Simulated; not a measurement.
# CdAgCl3 (model cell, started as cubic perovskite with Cd in the octahedra), mode at Γ of 94.6i cm⁻¹, pattern of space group no. 160: energy from the parent against largest atomic shift, fitted and tested on a withheld row

System: CdAgCl3 (model cell, started as cubic perovskite with Cd in the octahedra), mode at Γ of 94.6i cm⁻¹, pattern of space group no. 160, 1 Ag, 1 Cd and 3 Cl in the cell. Cell as run: a = 5.059, b = 5.059, c = 5.059 Å, angles 90.0, 90.0, 90.0°, 5 atoms. From the study “CdAgCl3 (model cell, started as cubic perovskite with Cd in the octahedra): following an unstable mode”.

Method: DFT PBEsol, scalar-relativistic, plane waves, PAW. Settings shared by all rows: cutoff 420 eV, 6×6×6 k-mesh. Each path keeps the symmetry of its pattern, so a lower phase may lie along a pattern not tried. The starting cell was built on a prototype and not taken from a measurement, so the phase need not exist.

Computed values, one withheld:

```csv
largest atomic shift (Å),energy from the parent (meV/atom)
0,0.0
0.04,-1.0
0.08,-4.1
0.14,-12.4
0.22,-29.5
0.32,?
0.45,-94.5
0.6,-100.4
```

What energy from the parent should the row at largest atomic shift = 0.32 Å hold? Fit a suitable law to the other rows.

**Law.** Measured from the parent, where it is zero, the energy is expanded in even powers of the amplitude, as for a mode whose two signs are alike. In symbols, E = c2 u² + c4 u⁴ + c6 u⁶, with energy from the parent in meV/atom.

**Fit.** Least squares on 6 rows gives c2 = -646.192, c4 = 714.609 and c6 = 849.102.

```csv
largest atomic shift (Å),computed,fit,computed − fit
0.04,-1.0,-1.03,0.03
0.08,-4.1,-4.11,0.01
0.14,-12.4,-12.38,-0.02
0.22,-29.5,-29.51,0.01
0.45,-94.5,-94.50,0.00
0.6,-100.4,-100.40,0.00
```

The quadratic term is negative, so the parent is unstable along this mode; the fit's minimum lies at u = 0.544 Å, 107 meV/atom down.

**Prediction.** At largest atomic shift = 0.32 Å the law predicts -57.77 meV/atom. The computed value is -57.8 meV/atom, within one unit of its last digit of the prediction. The row lies between fitted rows, so this is an interpolation. The miss is of the size of the rounding of the printed values.

Wall times in the study that this comes from, which may hold more runs than are used here (PBEsol, CdAgCl3, cutoff 420 eV), all on 8 threads of Arm Neoverse V2, shared host:

| run | atoms | k-mesh | q-mesh | runs | wall time |
| --- | --- | --- | --- | --- | --- |
| SCF | 5 | 4×4×4 | – | 1 | 1.1 s |
| cell relaxation | 5 | 4×4×4 | – | 1 | 3.4 s |
| cell relaxation | 5 | 6×6×6 | – | 4 | 1.5 to 31 s each |
| DFPT phonons | 5 | 6×6×6 | – | 2 | 30 to 32 s each |
| DFPT phonons | 5 | 6×6×6 | 2×2×2 | 1 | 69 s |
| SCF | 10 | 6×6×6 | – | 24 | 1.7 to 6.3 s each |
| cell relaxation | 10 | 6×6×6 | – | 6 | 7.4 to 62 s each |
| DFPT phonons | 10 | 6×6×6 | – | 3 | 5 to 8.3 min each |
| SCF | 10 | 6×4×4 | – | 8 | 2.5 to 2.6 s each |
| cell relaxation | 10 | 6×4×4 | – | 1 | 23 s |
| cell relaxation | 10 | 4×4×6 | – | 1 | 6 s |
| DFPT phonons | 10 | 4×4×6 | – | 1 | 2.6 min |
| SCF | 5 | 6×6×6 | – | 16 | 0.72 to 1.9 s each |

[Logs are printed without paths, hosts, clocks, repeated set-up lines and the standing remarks that a program may print on its own settings, such as how far it seeks lower states.]

[Hosts, paths, dates, database ids (printed as entryN), source tags and the programs' standing remarks are cut or masked in the printed files.]
